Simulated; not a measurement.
# Phonon-limited resistivity of MnS (Fm-3m), part 4 of 5

Aim: how strongly do electrons couple to phonons in MnS (Fm-3m), and what resistivity does that give?

DFT PBE, scalar-relativistic, plane waves, PAW.

So far, resistivity at 300 K (μΩ cm): step 4 (electron–phonon run: q 2×2×2, k 6×6×6, scattering 8×8×8) 21.6; step 5 (k-mesh 8×8×8, scattering mesh 12×12×12) 21.2; step 6 (cutoff 700 eV) 21.6. Also log mean phonon energy ħω_log, spin up (meV): step 4 17.8; step 5 17.5; step 6 17.8. The relaxed cell has a = 5.117 Å (conventional setting).

**7. Electron–phonon run: q 3×3×3, k 9×9×9, scattering 16×16×16**

The next rung changes the q mesh, which sets the reach of the force constants and couplings; the k mesh of the density and its response; the scattering mesh, which samples the Fermi surface.

The input, input.yaml:

```yaml
crystal:
  lattice:
    - [0.0, 2.5585745009, 2.5585745009]
    - [2.5585745009, 0.0, 2.5585745009]
    - [2.5585745009, 2.5585745009, 0.0]
  atoms:
    - { symbol: Mn, position: [0.0, 0.0, 0.0], spin: 4.5 }
    - { symbol: S, position: [0.5, 0.5, 0.5], spin: 0.16 }
kpoints:
  mp_grid: { grid: [9, 9, 9] }
hamiltonian:
  xc: pbe
scf:
  occupations: { method: gaussian, width: 0.15 }
output:
  eigenvalues: true
  populations: true
magnetization:
  spin_polarized: true
phonons:
  method: dfpt
  qmesh: [3, 3, 3]
  temperatures: { t_max: 1000, t_step: 50 }
  qpath:
    path:
      - [[0.0, 0.0, 0.0], [0.5, 0.0, 0.5], [0.625, 0.25, 0.625]]
      - [[0.375, 0.375, 0.75], [0.0, 0.0, 0.0], [0.5, 0.5, 0.5], [0.5, 0.25, 0.75], [0.5, 0.0, 0.5]]
    npoints: 10
  electrical_resistivity:
    mesh: [16, 16, 16]
    temperatures: [20.0, 50.0, 77.0, 100.0, 150.0, 200.0, 300.0, 400.0, 600.0, 800.0]
```

Launch:

```sh
$ dft run input.yaml --threads 4 --pin off --max-ram 10240MiB --backend cpu --events-out ev --progress --plain --runs-dir out
```

Numbers of over 12 decimals in the logs are rounded to 6 here.

The log of the run:

```text
[...]
Crystal: 2 atoms, lattice volume = 33.498 Å³
Basis set: ecut = 420 eV, 645 PW (Γ), exchange–correlation on 50×50×50 points (8 copies of the dense FFT grid, shifted against one another)
Bands: 17, of which v1, the nominal top of the filled ones, is band 11 counted from 1 (10 counted from 0)
Symmetry: 48 space group operations
[...]
k-points: 35 of 729
[...]
Starting moments: Σ|m| = 4.66 μB on 2 of 2 sites
[...]
SCF 1 converged in 11 iterations: F = -4801.847275 eV  dr2 = 7.45e-9
[...]
SCF iter   5: F=-4801.847275 eV  HF=-4801.847275 eV  |F-HF|=1.82e-12  |Δ(HF+E_count)|=  1.82e-12  Δρ=5.81e-8 (↑3.26e-8 ↓5.81e-8)  dr2=2.45e-12  dr2_m=1.08e-13  M=4.569 μB ∫|m|=4.569 μB  ethr=1.00e-12  ⟨swp⟩=3.1  Hψ=4159  notcnv=0
SCF 2 converged in 5 iterations: F = -4801.847275 eV  dr2 = 2.45e-12
[...]
SCF iter   3: F=-4801.847275 eV  HF=-4801.847275 eV  |F-HF|=2.73e-12  |Δ(HF+E_count)|=  9.09e-13  Δρ=4.15e-8 (↑4.15e-8 ↓3.48e-8)  dr2=1.45e-12  dr2_m=2.77e-14  M=4.569 μB ∫|m|=4.569 μB  ethr=1.00e-12  ⟨swp⟩=1.0  Hψ=2664  notcnv=0
SCF 3 converged in 3 iterations: F = -4801.847275 eV  dr2 = 1.45e-12
[...]
SCF iter   5: F=-4801.847275 eV  HF=-4801.847275 eV  |F-HF|=1.82e-12  |Δ(HF+E_count)|=  1.82e-12  Δρ=5.80e-8 (↑3.34e-8 ↓5.80e-8)  dr2=2.50e-12  dr2_m=1.04e-13  M=4.569 μB ∫|m|=4.569 μB  ethr=1.00e-12  ⟨swp⟩=1.1  Hψ=2682  notcnv=0
SCF 4 converged in 5 iterations: F = -4801.847275 eV  dr2 = 2.50e-12
[...]
SCF converged after 5 iterations
Magnetization: 4.5688 μB (12.7844 up, 8.2156 down)
Absolute magnetization: 4.5689 μB (∫|ρ↑−ρ↓|, with the PAW one-centre terms)
[...]
Per-site moments (μB) at R_I (Å): [(4.079809, 1.055412), (0.136103, 1.055412)]
Free energy (F): -4801.847275 eV
[...]
Internal energy: -4801.835377 eV  (E = F + TS)
E sigma→0 (E₀):  -4801.841326 eV
Entropy (-TS):   -0.011898 eV (-5.949 meV/atom)
Fermi energy:    11.159650 eV
[...]
--- Band table (eV; the first three rows and the last of 70) ---
  k-point 0 ↑: bands = [... 7 lower, 7.7522, 7.8567, 7.8567, 9.1750, 9.1750, 9.1750, 13.2336, 19.7382, ... 2 higher]
  k-point 1 ↑: bands = [... 7 lower, 7.4298, 7.8314, 7.8314, 8.7467, 9.6551, 9.6551, 13.9989, 18.7958, ... 2 higher]
  k-point 2 ↑: bands = [... 7 lower, 6.8215, 7.9936, 7.9936, 8.5472, 10.4583, 10.4583, 14.9152, 18.1702, ... 2 higher]
  k-point 34 ↓: bands = [... 7 lower, 6.9188, 11.8762, 12.1814, 12.3720, 12.6463, 12.7792, 16.8539, 18.4886, ... 2 higher]
[...]
ASR residual: 6.040e-5 → 0.000e0 eV/Å²; symmetrization residual: 1.424e-7 eV/Å²
  ASR residual per site (eV/Å²): 6.04e-5 5.51e-6
  Γ frequencies (cm⁻¹): 0.00 0.00 0.00 215.00 215.00 215.00
--- Phonons (arbitrary-q DFPT): 4 irreducible q on the 3×3×3 mesh ---
[...]
interpolated dispersion: 62 rows × 6 modes
[...]
--- Electrical resistivity: potentials and phonons of a 3×3×3 supercell ---
[...]
at the Fermi level of each mesh (of a tensor a third of its trace):
[...]
16×16×16     up              0.4851              3.8423    0.4166    0.4749          16.814
       16×16×16   down              0.4692              2.9861    0.3602    0.4365          17.962
          8×8×8     up              0.4613              3.7706    0.3976    0.4637          17.392
          8×8×8   down              0.4678              2.9018    0.3429    0.4195          18.040
          4×4×4     up              0.3475              2.7143    0.2254    0.3623          17.870
          4×4×4   down              0.4135              2.4885    0.2485    0.3097          18.637
  resistivity on the deck's mesh, µΩ·cm:
[...]
20.00     1.7569e-2              no     1.7569e-2     1.7569e-2     1.7569e-2       3.1984e-2         2.5203e-2
     50.00     7.8954e-1              no     7.8954e-1     7.8954e-1     7.8954e-1        1.0979e0         8.1839e-1
     77.00      2.6203e0             yes      2.6203e0      2.6203e0      2.6203e0        3.1165e0          2.4921e0
    100.00      4.6184e0             yes      4.6184e0      4.6184e0      4.6184e0        5.1195e0          4.2240e0
    150.00      9.1878e0             yes      9.1878e0      9.1878e0      9.1878e0        9.5826e0          8.1271e0
    200.00      1.3588e1             yes      1.3588e1      1.3588e1      1.3588e1        1.3940e1          1.1903e1
    300.00      2.1963e1             yes      2.1963e1      2.1963e1      2.1963e1        2.2396e1          1.9135e1
    400.00      3.0092e1             yes      3.0092e1      3.0092e1      3.0092e1        3.0720e1          2.6182e1
    600.00      4.6142e1             yes      4.6142e1      4.6142e1      4.6142e1        4.7417e1          4.0123e1
    800.00      6.2157e1             yes      6.2157e1      6.2157e1      6.2157e1        6.4473e1          5.4056e1
[...]
vibrations of 27 cells: unjudged by the run; compare a larger repeat
[...]
--- Löwdin populations: 2 sites ---
  site symbol       q [e]    m [muB]
     0     Mn     14.0385     4.3228
     1      S      6.8026     0.2122
  spilling = 0.007567 (of n_electrons = 21.000000)
```

It took 1.9 min on 4 threads of Arm Neoverse V2, shared host; peak memory 1.3 GiB; 7 min of CPU time.

This step gave:

```yaml
magnetization: 4.569 μB
absolute_magnetization: 4.569 μB
site_moments: 4.080, 0.1361 μB
zero_point_energy: 0.06350 eV/cell
highest_frequency_solved_or_plainly_interpolated: 279.4 cm⁻¹
debye_temperature_second_moment: 336 K
resistivity_at_300_k: 21.96 μΩ cm
resistivity_times_mean_free_path: 11.95, 11.95, 11.95 × 10⁻¹⁶ Ω m² (xx, yy, zz)
coupling_lambda_by_branch: 0.0668, 0.0812, 0.103, 0.0613, 0.0362, 0.0407 (branches by rank of frequency)
coupling_constant_lambda_spin_up: 0.4166
coupling_constant_lambda_spin_down: 0.3602
log_mean_phonon_energy_omega_log_spin_up: 16.81 meV
log_mean_phonon_energy_omega_log_spin_down: 17.96 meV
density_of_states_at_the_fermi_level_spin_up: 0.4851 states/eV a spin and cell
density_of_states_at_the_fermi_level_spin_down: 0.4692 states/eV a spin and cell
transport_coupling_constant_lambda_tr_spin_up: 0.4749, 0.4749, 0.4749 (xx, yy, zz)
```

Phonon-limited, linearised Boltzmann equation on a 16x16x16 mesh. Resistivity, along x against temperature:

```tsv
temperature (K)	resistivity, along x (μΩ cm)
20	0.0176
50	0.789
77	2.62
100	4.62
150	9.19
200	13.6
300	22.0
400	30.1
600	46.1
800	62.2
```

By its own test the run is not converged in the mesh. λ = 0.389 and 22.0 μΩ cm at 300 K, against 0.383 and 21.2 in the run with q 2×2×2, k 8×8×8, scattering 12×12×12 (+1.5 % and +3.4 %).

**8. Electron–phonon run: q 4×4×4, k 12×12×12, scattering 20×20×20**

The next rung changes the q mesh, which sets the reach of the force constants and couplings; the k mesh of the density and its response; the scattering mesh, which samples the Fermi surface.

Edit input.yaml of step 7 so:

```diff
@@ -9,3 +9,3 @@
 kpoints:
-  mp_grid: { grid: [9, 9, 9] }
+  mp_grid: { grid: [12, 12, 12] }
 hamiltonian:
@@ -21,3 +21,3 @@
   method: dfpt
-  qmesh: [3, 3, 3]
+  qmesh: [4, 4, 4]
   temperatures: { t_max: 1000, t_step: 50 }
@@ -29,3 +29,3 @@
   electrical_resistivity:
-    mesh: [16, 16, 16]
+    mesh: [20, 20, 20]
     temperatures: [20.0, 50.0, 77.0, 100.0, 150.0, 200.0, 300.0, 400.0, 600.0, 800.0]
```

The log of the run:

```text
[...]
Crystal: 2 atoms, lattice volume = 33.498 Å³
Basis set: ecut = 420 eV, 645 PW (Γ), exchange–correlation on 50×50×50 points (8 copies of the dense FFT grid, shifted against one another)
Bands: 17, of which v1, the nominal top of the filled ones, is band 11 counted from 1 (10 counted from 0)
Symmetry: 48 space group operations
[...]
k-points: 72 of 1728
[...]
Starting moments: Σ|m| = 4.66 μB on 2 of 2 sites
[...]
SCF 1 converged in 10 iterations: F = -4801.849140 eV  dr2 = 5.51e-8
[...]
SCF iter   6: F=-4801.849140 eV  HF=-4801.849140 eV  |F-HF|=3.64e-12  |Δ(HF+E_count)|=  4.18e-11  Δρ=8.42e-8 (↑2.70e-8 ↓8.42e-8)  dr2=4.61e-12  dr2_m=3.06e-13  M=4.520 μB ∫|m|=4.521 μB  ethr=1.00e-12  ⟨swp⟩=3.1  Hψ=8383  notcnv=0
SCF 2 converged in 6 iterations: F = -4801.849140 eV  dr2 = 4.61e-12
[...]
SCF iter   3: F=-4801.849140 eV  HF=-4801.849140 eV  |F-HF|=1.82e-12  |Δ(HF+E_count)|=  1.82e-12  Δρ=3.14e-8 (↑2.89e-8 ↓3.14e-8)  dr2=1.09e-12  dr2_m=2.33e-14  M=4.520 μB ∫|m|=4.521 μB  ethr=1.00e-12  ⟨swp⟩=1.0  Hψ=5485  notcnv=0
SCF 3 converged in 3 iterations: F = -4801.849140 eV  dr2 = 1.09e-12
[...]
SCF iter   6: F=-4801.849140 eV  HF=-4801.849140 eV  |F-HF|=2.73e-12  |Δ(HF+E_count)|=  4.18e-11  Δρ=8.44e-8 (↑2.69e-8 ↓8.44e-8)  dr2=4.59e-12  dr2_m=3.08e-13  M=4.520 μB ∫|m|=4.521 μB  ethr=1.00e-12  ⟨swp⟩=1.1  Hψ=5480  notcnv=0
SCF 4 converged in 6 iterations: F = -4801.849140 eV  dr2 = 4.59e-12
[...]
SCF converged after 6 iterations
Magnetization: 4.5202 μB (12.7601 up, 8.2399 down)
Absolute magnetization: 4.5207 μB (∫|ρ↑−ρ↓|, with the PAW one-centre terms)
[...]
Per-site moments (μB) at R_I (Å): [(4.050150, 1.055412), (0.126795, 1.055412)]
Free energy (F): -4801.849140 eV
[...]
Internal energy: -4801.836726 eV  (E = F + TS)
E sigma→0 (E₀):  -4801.842933 eV
Entropy (-TS):   -0.012414 eV (-6.207 meV/atom)
Fermi energy:    11.186154 eV
[...]
--- Band table (eV; the first three rows and the last of 144) ---
  k-point 0 ↑: bands = [... 7 lower, 7.7683, 7.8707, 7.8707, 9.1695, 9.1695, 9.1695, 13.2368, 19.7429, ... 2 higher]
  k-point 1 ↑: bands = [... 7 lower, 7.5888, 7.8224, 7.8224, 8.8788, 9.4727, 9.4727, 13.7098, 19.1086, ... 2 higher]
  k-point 2 ↑: bands = [... 7 lower, 7.1260, 7.9186, 7.9186, 8.5948, 10.0530, 10.0530, 14.5806, 18.3060, ... 2 higher]
  k-point 71 ↓: bands = [... 7 lower, 6.7101, 12.0538, 12.0538, 12.2932, 12.6228, 12.6258, 17.0614, 18.9942, ... 2 higher]
[...]
ASR residual: 7.100e-5 → 0.000e0 eV/Å²; symmetrization residual: 5.891e-8 eV/Å²
  ASR residual per site (eV/Å²): 7.10e-5 3.49e-5
  Γ frequencies (cm⁻¹): 0.00 0.00 0.00 216.29 216.29 216.29
--- Phonons (arbitrary-q DFPT): 8 irreducible q on the 4×4×4 mesh ---
[...]
interpolated dispersion: 62 rows × 6 modes
[...]
--- Electrical resistivity: potentials and phonons of a 4×4×4 supercell ---
[...]
at the Fermi level of each mesh (of a tensor a third of its trace):
[...]
20×20×20     up              0.4952              3.9293    0.4268    0.4827          16.533
       20×20×20   down              0.4815              3.0139    0.3871    0.4545          16.988
       10×10×10     up              0.5165              4.0206    0.4427    0.5085          16.970
       10×10×10   down              0.4826              2.9576    0.3755    0.4439          17.148
          5×5×5     up              0.4145              3.2150    0.3088    0.3819          16.880
          5×5×5   down              0.4442              2.6818    0.3136    0.3813          18.208
  resistivity on the deck's mesh, µΩ·cm:
[...]
20.00     2.0489e-2              no     2.0489e-2     2.0489e-2     2.0489e-2       3.5154e-2         3.7640e-2
     50.00     8.1402e-1             yes     8.1402e-1     8.1402e-1     8.1402e-1        1.1122e0         8.8217e-1
     77.00      2.6434e0             yes      2.6434e0      2.6434e0      2.6434e0        3.1232e0          2.5841e0
    100.00      4.6339e0             yes      4.6339e0      4.6339e0      4.6339e0        5.1129e0          4.3295e0
    150.00      9.1744e0             yes      9.1744e0      9.1744e0      9.1744e0        9.5354e0          8.2446e0
    200.00      1.3541e1             yes      1.3541e1      1.3541e1      1.3541e1        1.3847e1          1.2028e1
    300.00      2.1849e1             yes      2.1849e1      2.1849e1      2.1849e1        2.2207e1          1.9277e1
    400.00      2.9918e1             yes      2.9918e1      2.9918e1      2.9918e1        3.0440e1          2.6349e1
    600.00      4.5878e1             yes      4.5878e1      4.5878e1      4.5878e1        4.6981e1          4.0370e1
    800.00      6.1843e1             yes      6.1843e1      6.1843e1      6.1843e1        6.3910e1          5.4424e1
[...]
vibrations of 64 cells: unjudged by the run; compare a larger repeat
[...]
--- Löwdin populations: 2 sites ---
  site symbol       q [e]    m [muB]
     0     Mn     14.0475     4.2908
     1      S      6.7933     0.1989
  spilling = 0.007579 (of n_electrons = 21.000000)
```

Elapsed: 7.5 min, on 4 threads; peak memory 4.1 GiB.

Numbers from this step:

| Item | Value |
| --- | --- |
| magnetization | 4.520 μB |
| absolute magnetization | 4.521 μB |
| site moments | 4.050, 0.1268 μB |
| zero point energy | 0.06319 eV/cell |
| highest frequency, solved or plainly interpolated | 270.5 cm⁻¹ |
| Debye temperature (second moment) | 334 K |
| resistivity at 300 K | 21.85 μΩ cm |
| resistivity times mean free path | 11.6, 11.6, 11.6 × 10⁻¹⁶ Ω m² (xx, yy, zz) |
| coupling λ by branch | 0.0661, 0.0899, 0.11, 0.0645, 0.037, 0.0394 (branches by rank of frequency) |
| coupling constant λ, spin up | 0.4268 |
| coupling constant λ, spin down | 0.3871 |
| log mean phonon energy ħω_log, spin up | 16.53 meV |
| log mean phonon energy ħω_log, spin down | 16.99 meV |
| density of states at the Fermi level, spin up | 0.4952 states/eV a spin and cell |
| density of states at the Fermi level, spin down | 0.4815 states/eV a spin and cell |
| transport coupling constant λ_tr, spin up | 0.4827, 0.4827, 0.4827 (xx, yy, zz) |

Solved on the 4×4×4 mesh alone; all other wavevectors are interpolated. The phonon branches at the labelled points (cm⁻¹):

```tsv
point	branch 1	branch 2	branch 3	branch 4	branch 5	branch 6
Γ	0	0	0	216	216	216
halfway	75	75	140	213	223	223
X	92	92	118	238	238	270
halfway	97	104	118	231	236	268
U	109	118	133	213	236	262
jump to K	109	118	133	213	236	262
halfway	81	103	149	172	221	229
Γ	0	0	0	216	216	216
halfway	77	77	125	191	191	227
L	133	133	162	162	198	267
halfway	117	124	168	186	220	258
W	111	111	144	209	254	254
halfway	97	118	118	224	240	266
X	92	92	118	238	238	270
```

The phonon branches as a text plot (rows in cm⁻¹):

```
    265 |           *******                     ******      *****
    254 |         **       **                  *      ******
    242 |        *  ***    *****              *         *   *****
    231 |       ****  *****    **           **         *      **
    220 |*******        **      ************          *     **
    209 | ******          *       ****   **          *   ***
    197 |                  *      **       *    *****  **
    186 |                   *    *          ** *    * *
    175 |                       *             **   ***
    163 |                   ****                ****  **
    152 |                  *    *            *          *
    141 |      ***                                       ***
    130 |    **   **     **  **  *          *   *******     **
    118 |           *********  *               *     ****  ******
    107 |              **** *** *             *         ***** *
     96 |   *     ******       *  **       * *               ****
     85 |       **              **
     73 |      *                          * *
     62 |  * **                  ****      *
     51 |                         **     **
     39 |   *                       *
     28 | **                        **  **
     17 | *                          *  *
      6 |*                            **
         Γ           X  U|K            Γ         L        W     X
```

One curve a spin channel. Table of Eliashberg function α²F by phonon energy:

```tsv
phonon energy (meV)	α²F up	α²F tr up	α²F down	α²F tr down
1	1.3e-4	0	3.2e-5	0
2	0.00153	3.1e-4	9.3e-4	1.3e-5
3	0.00346	0.00109	0.00266	2.0e-4
4	0.00649	0.00286	0.00546	6.8e-4
5	0.0105	0.00662	0.00817	0.00158
6	0.0162	0.0134	0.0118	0.00330
7	0.0235	0.0230	0.0167	0.00610
8	0.0310	0.0334	0.0218	0.0102
9	0.0408	0.0463	0.0297	0.0173
10	0.0520	0.0601	0.0401	0.0283
11	0.0790	0.0868	0.0599	0.0487
12	0.205	0.167	0.0958	0.0779
13	0.230	0.215	0.130	0.113
14	0.297	0.284	0.197	0.194
15	0.249	0.244	0.185	0.228
16	0.0870	0.0948	0.149	0.202
17	0.0596	0.0586	0.145	0.168
18	0.0711	0.0728	0.282	0.447
19	0.0589	0.0725	0.264	0.435
20	0.0859	0.122	0.285	0.483
21	0.0683	0.107	0.131	0.202
22	0.102	0.162	0.154	0.240
23	0.137	0.214	0.121	0.157
24	0.174	0.265	0.143	0.186
25	0.217	0.315	0.124	0.130
26	0.203	0.274	0.110	0.118
27	0.329	0.450	0.132	0.130
28	0.236	0.318	0.136	0.147
29	0.268	0.349	0.187	0.191
30	0.179	0.245	0.127	0.128
31	0.145	0.200	0.0925	0.109
32	0.171	0.230	0.120	0.149
33	0.0296	0.0193	0.0278	0.0313
```

Resistivity, by row:

```tsv
T (K)	ρ_xx (μΩ cm)	ρ_yy	ρ_zz	ρ by Ziman's lowest order, mean	ρ by relaxation times, mean	within 2 % of the coarser mesh
20	0.02049	0.02049	0.02049	0.03515	0.03764	no
50	0.814	0.814	0.814	1.112	0.8822	yes
77	2.643	2.643	2.643	3.123	2.584	yes
100	4.634	4.634	4.634	5.113	4.33	yes
150	9.174	9.174	9.174	9.535	8.245	yes
200	13.54	13.54	13.54	13.85	12.03	yes
300	21.85	21.85	21.85	22.21	19.28	yes
400	29.92	29.92	29.92	30.44	26.35	yes
600	45.88	45.88	45.88	46.98	40.37	yes
800	61.84	61.84	61.84	63.91	54.42	yes
```

[end of part 4 of 5]

[Logs are printed without paths, hosts, clocks, repeated set-up lines and the standing remarks that a program may print on its own settings, such as how far it seeks lower states.]

[Hosts, paths, dates, database ids (printed as entryN), source tags and the programs' standing remarks are cut or masked in the printed files.]
